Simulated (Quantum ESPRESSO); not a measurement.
# Simulated XPS, UPS and emission spectra of NbP, part 5 of 17

What would valence photoemission of NbP look like, and what sets its shape?

Quantum ESPRESSO 7.5; DFT, PBE, plane waves, ultrasoft GBRV pseudopotentials, scalar-relativistic (the session's first sound run).

So far. Step 4 (Projected DOS and spectra): The DOS is smeared over a finite mesh, so a small value at the Fermi level depends on both. At the Fermi level the DOS is 0.47 states/eV a cell, and on the broadened curves Nb 4d holds 83 % of the total there. Step 5 (The base run: bands): Of the bands kept, 2 cross the Fermi level on this path.

## 6. With spin–orbit coupling: self-consistent run

This step: DFT, PBE, plane waves, norm-conserving PseudoDojo pseudopotentials, with spin-orbit coupling (Quantum ESPRESSO 7.5).

Spin–orbit coupling splits and shifts levels of heavy atoms, so the bands are solved again with spinors.

File scf.in:

```
&control
  calculation = 'scf'
  prefix = 'pes'
  outdir = './tmp'
  pseudo_dir = './pp'
  tprnfor = .true.
  tstress = .true.
/
&system
  ibrav = 0
  nat = 4
  ntyp = 2
  ecutwfc = 82.0
  ecutrho = 328.0
  occupations = 'smearing'
  nbnd = 60
  smearing = 'fd'
  degauss = 0.00147
  noncolin = .true.
  lspinorb = .true.
/
&electrons
  conv_thr = 2.4e-08
  mixing_beta = 0.5
  electron_maxstep = 120
/
ATOMIC_SPECIES
Nb 92.9064 Nb.upf
P 30.9738 P.upf
CELL_PARAMETERS angstrom
 -1.674923254 1.674923254 5.740108176
 1.674923254 -1.674923254 5.740108176
 1.674923254 1.674923254 -5.740108176
ATOMIC_POSITIONS crystal
Nb 0.249880800 0.749880800 0.500000000
Nb 0.499880800 0.499880800 0.000000000
P 0.832747770 0.332747770 0.500000000
P 0.082747770 0.082747770 0.000000000
K_POINTS automatic
10 10 10 0 0 0
```

Launch:

```bash
> OMP_NUM_THREADS=1 mpirun -n 4 pw.x -nk 4 -in scf.in > scf.out
```

What it wrote:

```text
[banner, memory and clock lines left out]
Program PWSCF v.7.5 starts

          URL

     Message from routine setup:
     using ibrav=0 with symmetry is DISCOURAGED, use correct ibrav instead

     G-vector sticks info

     bravais-lattice index     =            0
     lattice parameter (alat)  =      11.7345  a.u.
     unit-cell volume          =     434.6768 (a.u.)^3
     number of atoms/cell      =            4
     number of atomic types    =            2
     number of electrons       =        36.00
     number of Kohn-Sham states=           60
     kinetic-energy cutoff     =      82.0000  Ry
     charge density cutoff     =     328.0000  Ry
     scf convergence threshold =      2.4E-08
     mixing beta               =       0.5000
     number of iterations used =            8  plain     mixing
     Exchange-correlation= PBE
                           (   1   4   3   4   0   0   0)
     Non magnetic calculation with spin-orbit

     celldm(1)=  11.734511  celldm(2)=   0.000000  celldm(3)=   0.000000
     celldm(4)=   0.000000  celldm(5)=   0.000000  celldm(6)=   0.000000

     crystal axes: (cart. coord. in units of alat)
               a(1) = (  -0.269730   0.269730   0.924387 )
               a(2) = (   0.269730  -0.269730   0.924387 )
               a(3) = (   0.269730   0.269730  -0.924387 )

     reciprocal axes: (cart. coord. in units 2 pi/alat)
               b(1) = (  0.000000  1.853708  0.540899 )
               b(2) = (  1.853708  0.000000  0.540899 )
               b(3) = (  1.853708  1.853708  0.000000 )

     PseudoPot. # 1 for Nb read from file:
     ./pp/Nb.upf
     Pseudo is Norm-conserving + core correction, Zval = 13.0
     Generated using ONCVPSP code by D. R. Hamann
     Using radial grid of 1680 points, 10 beta functions with:
                l(1) =   0
                l(2) =   0
                l(3) =   1
                l(4) =   1
                l(5) =   1
                l(6) =   1
                l(7) =   2
                l(8) =   2
                l(9) =   2
               l(10) =   2

     PseudoPot. # 2 for P  read from file:
     ./pp/P.upf
     Pseudo is Norm-conserving + core correction, Zval =  5.0
     Generated using ONCVPSP code by D. R. Hamann
     Using radial grid of 1298 points, 10 beta functions with:
                l(1) =   0
                l(2) =   0
                l(3) =   1
                l(4) =   1
                l(5) =   1
                l(6) =   1
                l(7) =   2
                l(8) =   2
                l(9) =   2
               l(10) =   2

     atomic species   valence    mass     pseudopotential
     Nb               13.00    92.90640     Nb( 1.00)
     P                 5.00    30.97380     P ( 1.00)

      8 Sym. Ops. (no inversion) found ( 4 have fractional translation)

   Cartesian axes

     site n.     atom                  positions (alat units)
         1        Nb     tau(   1) = (   0.2697297   0.0000000   0.4619732  )
         2        Nb     tau(   2) = (  -0.0000000   0.0000000   0.9241669  )
         3        P      tau(   3) = (   0.0000000   0.2697297   0.6151756  )
         4        P      tau(   4) = (   0.0000000  -0.0000000   0.1529820  )

     number of k points=   102  Fermi-Dirac smearing, width (Ry)=  0.0015

     Number of k-points >= 100: set verbosity='high' to print them.

     Dense  grid:    43603 G-vectors     FFT dimensions: (  72,  72,  72)

     Initial potential from superposition of free atoms

     starting charge      35.9951, renormalised to      36.0000
     Starting wfcs are   56 randomized atomic wfcs +    4 random wfcs

     per-process dynamical memory:   383.6 Mb

     Self-consistent Calculation

     iteration #  1     ecut=    82.00 Ry     beta= 0.50
     Davidson diagonalization with overlap
     ethr =  1.00E-02,  avg # of iterations =  5.1

     total energy              =    -276.93942049 Ry
     estimated scf accuracy    <       0.59846278 Ry

     iteration #  2     ecut=    82.00 Ry     beta= 0.50
     Davidson diagonalization with overlap
     ethr =  1.66E-03,  avg # of iterations =  2.0

     total energy              =    -277.10322701 Ry
     estimated scf accuracy    <       0.21663764 Ry

     iteration #  3     ecut=    82.00 Ry     beta= 0.50
     Davidson diagonalization with overlap
     ethr =  6.02E-04,  avg # of iterations =  1.3

     total energy              =    -277.14601632 Ry
     estimated scf accuracy    <       0.00585881 Ry

     iteration #  4     ecut=    82.00 Ry     beta= 0.50
     Davidson diagonalization with overlap
     ethr =  1.63E-05,  avg # of iterations =  7.1

     total energy              =    -277.14684173 Ry
     estimated scf accuracy    <       0.00008627 Ry

     iteration #  5     ecut=    82.00 Ry     beta= 0.50
     Davidson diagonalization with overlap
     ethr =  2.40E-07,  avg # of iterations =  4.1

     total energy              =    -277.14686647 Ry
     estimated scf accuracy    <       0.00001169 Ry

     iteration #  6     ecut=    82.00 Ry     beta= 0.50
     Davidson diagonalization with overlap
     ethr =  3.25E-08,  avg # of iterations =  2.0

     total energy              =    -277.14686822 Ry
     estimated scf accuracy    <       0.00000100 Ry

     iteration #  7     ecut=    82.00 Ry     beta= 0.50
     Davidson diagonalization with overlap
     ethr =  2.79E-09,  avg # of iterations =  2.3

     total energy              =    -277.14686847 Ry
     estimated scf accuracy    <       0.00000004 Ry

     iteration #  8     ecut=    82.00 Ry     beta= 0.50
     Davidson diagonalization with overlap
     ethr =  1.08E-10,  avg # of iterations =  3.3

     End of self-consistent calculation

     Number of k-points >= 100: set verbosity='high' to print the bands.

     the Fermi energy is    14.9690 ev

!    total energy              =    -277.14686849 Ry
     estimated scf accuracy    <          2.2E-09 Ry
     smearing contrib. (-TS)   =      -0.00007283 Ry
     internal energy E=F+TS    =    -277.14679566 Ry

     The total energy is F=E-TS. E is the sum of the following terms:
     one-electron contribution =     -40.35925858 Ry
     hartree contribution      =      39.26541421 Ry
     xc contribution           =     -60.71268378 Ry
     ewald contribution        =    -215.34026751 Ry

     convergence has been achieved in   8 iterations

     Forces acting on atoms (cartesian axes, Ry/au):

     atom    1 type  1   force =     0.00000000    0.00000000    0.00050380
     atom    2 type  1   force =     0.00000000    0.00000000    0.00050380
     atom    3 type  2   force =    -0.00000000   -0.00000000   -0.00050380
     atom    4 type  2   force =    -0.00000000   -0.00000000   -0.00050380

     Total force =     0.001008     Total SCF correction =     0.000006

     Computing stress (Cartesian axis) and pressure

          total   stress  (Ry/bohr**3)                   (kbar)     P=       -8.49
  -0.00005425   0.00000000  -0.00000000           -7.98        0.00       -0.00
   0.00000000  -0.00005425   0.00000000            0.00       -7.98        0.00
  -0.00000000  -0.00000000  -0.00006473           -0.00       -0.00       -9.52

     XML data file, charge density, pseudopotentials, collected wavefunctions

                                        0.00s GPU  (     953 calls)
```

Run time: 9.6 min. Hardware: 4 MPI ranks of Arm Neoverse V2, shared host; 38 min of CPU time.

Numbers from this step:

```
free energy  : -3770.7752 eV
Fermi energy : 14.97 eV
pressure     : -0.849 GPa
```

The run ends at a pressure of -0.85 GPa, with forces up to 0.013 eV/Å.

## 7. With spin–orbit coupling: bands

File bands.in:

```
&control
  calculation = 'bands'
  prefix = 'pes'
  outdir = './tmp'
  pseudo_dir = './pp'
  verbosity = 'high'
/
&system
  ibrav = 0
  nat = 4
  ntyp = 2
  ecutwfc = 82.0
  ecutrho = 328.0
  occupations = 'smearing'
  nbnd = 60
  smearing = 'fd'
  degauss = 0.00147
  noncolin = .true.
  lspinorb = .true.
/
&electrons
  conv_thr = 2.4e-08
  mixing_beta = 0.5
  electron_maxstep = 120
  diago_full_acc = .true.
/
ATOMIC_SPECIES
Nb 92.9064 Nb.upf
P 30.9738 P.upf
CELL_PARAMETERS angstrom
 -1.674923254 1.674923254 5.740108176
 1.674923254 -1.674923254 5.740108176
 1.674923254 1.674923254 -5.740108176
ATOMIC_POSITIONS crystal
Nb 0.249880800 0.749880800 0.500000000
Nb 0.499880800 0.499880800 0.000000000
P 0.832747770 0.332747770 0.500000000
P 0.082747770 0.082747770 0.000000000
K_POINTS crystal
94
 0.00000000 0.00000000 0.00000000 1
 0.00000000 0.00000000 0.05000000 1
 0.00000000 0.00000000 0.10000000 1
 0.00000000 0.00000000 0.15000000 1
 0.00000000 0.00000000 0.20000000 1
 0.00000000 0.00000000 0.25000000 1
 ! [... 86 more points ...]
 0.50000000 0.50000000 -0.45425720 1
 0.50000000 0.50000000 -0.50000000 1
```

Launch:

```bash
> OMP_NUM_THREADS=1 mpirun -n 4 pw.x -nk 4 -in bands.in > bands.out
```

What it wrote:

```text
[banner, memory and clock lines left out]
Program PWSCF v.7.5 starts

          URL

     Atomic positions and unit cell read from directory:
     ./tmp/pes.save/

     Message from routine setup:
     using ibrav=0 with symmetry is DISCOURAGED, use correct ibrav instead

     G-vector sticks info

     bravais-lattice index     =            0
     lattice parameter (alat)  =      11.7345  a.u.
     unit-cell volume          =     434.6768 (a.u.)^3
     number of atoms/cell      =            4
     number of atomic types    =            2
     number of electrons       =        36.00
     number of Kohn-Sham states=           60
     kinetic-energy cutoff     =      82.0000  Ry
     charge density cutoff     =     328.0000  Ry
     Exchange-correlation= PBE
                           (   1   4   3   4   0   0   0)
     Non magnetic calculation with spin-orbit

     celldm(1)=  11.734511  celldm(2)=   0.000000  celldm(3)=   0.000000
     celldm(4)=   0.000000  celldm(5)=   0.000000  celldm(6)=   0.000000

     crystal axes: (cart. coord. in units of alat)
               a(1) = (  -0.269730   0.269730   0.924387 )
               a(2) = (   0.269730  -0.269730   0.924387 )
               a(3) = (   0.269730   0.269730  -0.924387 )

     reciprocal axes: (cart. coord. in units 2 pi/alat)
               b(1) = ( -0.000000  1.853708  0.540899 )
               b(2) = (  1.853708 -0.000000  0.540899 )
               b(3) = (  1.853708  1.853708  0.000000 )

     PseudoPot. # 1 for Nb read from file:
     ./pp/Nb.upf
     Pseudo is Norm-conserving + core correction, Zval = 13.0
     Generated using ONCVPSP code by D. R. Hamann
     Using radial grid of 1680 points, 10 beta functions with:
                l(1) =   0
                l(2) =   0
                l(3) =   1
[...]
PseudoPot. # 2 for P  read from file:
     ./pp/P.upf
     Pseudo is Norm-conserving + core correction, Zval =  5.0
     Generated using ONCVPSP code by D. R. Hamann
     Using radial grid of 1298 points, 10 beta functions with:
[...]
l(9) =   2
               l(10) =   2

     atomic species   valence    mass     pseudopotential
     Nb               13.00    92.90640     Nb( 1.00)
     P                 5.00    30.97380     P ( 1.00)

      8 Sym. Ops. (no inversion) found ( 4 have fractional translation)

                                    s                        frac. trans.

      isym =  1     identity

 cryst.   s( 1) = (     1          0          0      )
                  (     0          1          0      )
                  (     0          0          1      )

 cart.    s( 1) = (  1.0000000 -0.0000000  0.0000000 )
                  ( -0.0000000  1.0000000 -0.0000000 )
[...]
isym =  2     180 deg rotation - cart. axis [0,0,1]

 cryst.   s( 2) = (     0          1          0      )
[...]
isym =  6     inv. 180 deg rotation - cart. axis [1,0,0]

 cryst.   s( 6) = (     1          1          1      )
[...]
cart.    s( 6) = ( -1.0000000 -0.0000000  0.0000000 )
                  ( -0.0000000  1.0000000 -0.0000000 )
                  ( -0.0000000  0.0000000  1.0000000 )

      isym =  7     inv. 180 deg rotation - cart. axis [1,1,0]

 cryst.   s( 7) = (     1          0          0      )    f =(  0.2500000 )
[...]
cart.    s( 7) = (  0.0000000 -1.0000000  0.0000000 )    f =( -0.0000000 )
[...]
isym =  8     inv. 180 deg rotation - cart. axis [1,-1,0]

 cryst.   s( 8) = (     0          1          0      )    f =(  0.2500000 )
[...]
cart.    s( 8) = ( -0.0000000  1.0000000  0.0000000 )    f =( -0.0000000 )
                  (  1.0000000 -0.0000000 -0.0000000 )       (  0.2697297 )
                  (  0.0000000 -0.0000000  1.0000000 )       ( -0.4621936 )

   Cartesian axes

     site n.     atom                  positions (alat units)
         1        Nb     tau(   1) = (   0.2697297   0.0000000   0.4619732  )
         2        Nb     tau(   2) = (  -0.0000000   0.0000000   0.9241669  )
         3        P      tau(   3) = (   0.0000000   0.2697297   0.6151756  )
         4        P      tau(   4) = (   0.0000000  -0.0000000   0.1529820  )

   Crystallographic axes

     site n.     atom                  positions (cryst. coord.)
         1        Nb     tau(   1) = (  0.2498808  0.7498808  0.5000000  )
         2        Nb     tau(   2) = (  0.4998808  0.4998808 -0.0000000  )
         3        P      tau(   3) = (  0.8327478  0.3327478  0.5000000  )
         4        P      tau(   4) = (  0.0827478  0.0827478 -0.0000000  )

     number of k points=    94  Fermi-Dirac smearing, width (Ry)=  0.0015
                       cart. coord. in units 2pi/alat
        k(    1) = (   0.0000000   0.0000000   0.0000000), wk =   0.0106383
        k(    2) = (   0.0926854   0.0926854   0.0000000), wk =   0.0106383
        k(    3) = (   0.1853708   0.1853708   0.0000000), wk =   0.0106383
[...]
cryst. coord.
[...]
k(   93) = (   0.5000000   0.5000000  -0.4542572), wk =   0.0106383
        k(   94) = (   0.5000000   0.5000000  -0.5000000), wk =   0.0106383

     Dense  grid:    43603 G-vectors     FFT dimensions: (  72,  72,  72)

     Dynamical RAM for                 wfc:       9.98 MB

     Dynamical RAM for     wfc (w. buffer):       9.98 MB

     Dynamical RAM for           str. fact:       1.33 MB

     Dynamical RAM for           local pot:       0.00 MB

     Dynamical RAM for          nlocal pot:      11.31 MB

     Dynamical RAM for                qrad:       7.62 MB

     Dynamical RAM for          rho,v,vnew:      42.16 MB

     Dynamical RAM for           G-vectors:       2.83 MB

     Dynamical RAM for          h,s,v(r/c):       0.66 MB

     Dynamical RAM for          <psi|beta>:       0.25 MB

     Dynamical RAM for                 psi:      19.96 MB

     Dynamical RAM for                hpsi:      19.96 MB

     Dynamical RAM for      wfcinit/wfcrot:      15.05 MB

     The potential is recalculated from file :
     ./tmp/pes.save/charge-density

     Starting wfcs are   56 randomized atomic wfcs +    4 random wfcs

     Band Structure Calculation
     Davidson diagonalization with overlap

     Computing kpt #:     1  of    24 on this pool

     Computing kpt #:     2  of    24 on this pool
```

The job ended after 20 s (4 MPI ranks).

The run was cut off at its time limit.

[end of part 5 of 17]

[Logs are printed without paths, hosts, clocks, repeated set-up lines and the standing remarks that a program may print on its own settings, such as how far it seeks lower states.]

[Hosts, paths, dates, database ids (printed as entryN), source tags and the programs' standing remarks are cut or masked in the printed files.]

[Maps of the electrostatic potential energy from the unnamed code leave out the sawtooth potential of an applied field or a dipole correction, so their vacuum need not be flat; work functions include it.]

[Peak lists hold at most the 14 tallest peaks of each spectrum; further lines can be left out.]
